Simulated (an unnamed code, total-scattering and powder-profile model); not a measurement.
## SrV: G(r) from the structure

Space group Pm-3m (no. 221), a = 3.9230 Å.

```
site  atom    x    y    z
  1b    Sr  1/2  1/2  1/2
  1a     V    0    0    0
```

A made-up structure: cell and coordinates come from a PBEsol relaxation of a made-up starting structure.

G(r) = 4πr[ρ(r) − ρ₀] is calculated in real space: each pair gives a Gaussian of variance (Ui + Uj)(1 − δ₂/r² + Qbroad²r²) and weight bi bj/⟨b⟩², damped by exp(−(Qdamp r)²/2) and cut at Qmax. Settings: X-ray weights (bi = Z), Uiso Sr 0.0036, V 0.0049 Å², Qmax 24 Å⁻¹, Qdamp 0.02 Å⁻¹, Qbroad 0.017 Å⁻¹, δ₂ 0 Å², r up to 10.0 Å.

Q: Where are the maxima of G(r), and which pairs make the first ones?

| maximum (Å) | G (Å⁻²) | heaviest pairs near it |
| --- | --- | --- |
| 3.39 | 7.8 | Sr–V 3.397 Å, 8 per Sr on average |
| 3.92 | 5.4 | Sr–Sr 3.923 Å, 6 per Sr on average; V–V 3.923 Å, 6 per V on average |

Weights bi bj/⟨b⟩² an atom pair: Sr–Sr 1.55, Sr–V 0.94, V–V 0.57.

Maxima of clear prominence from the shortest distance on, r in Å (G in Å⁻²): 3.39 (7.8), 3.92 (5.4), 5.55 (7.6), 6.50 (11.6), 7.86 (0.2), 8.74 (9.5), 9.61 (7.4).

Cost of the run (unnamed code, cell relaxation, PBEsol, spin-polarised, SrV, 2 atoms, k-mesh 7×7×7, cutoff 420 eV): 2 s of wall time on 4 threads of Arm Neoverse V1, shared host.

[Logs are printed without paths, hosts, clocks, repeated set-up lines and the standing remarks that a program may print on its own settings, such as how far it seeks lower states.]

[A formula made up here can match a known compound.]
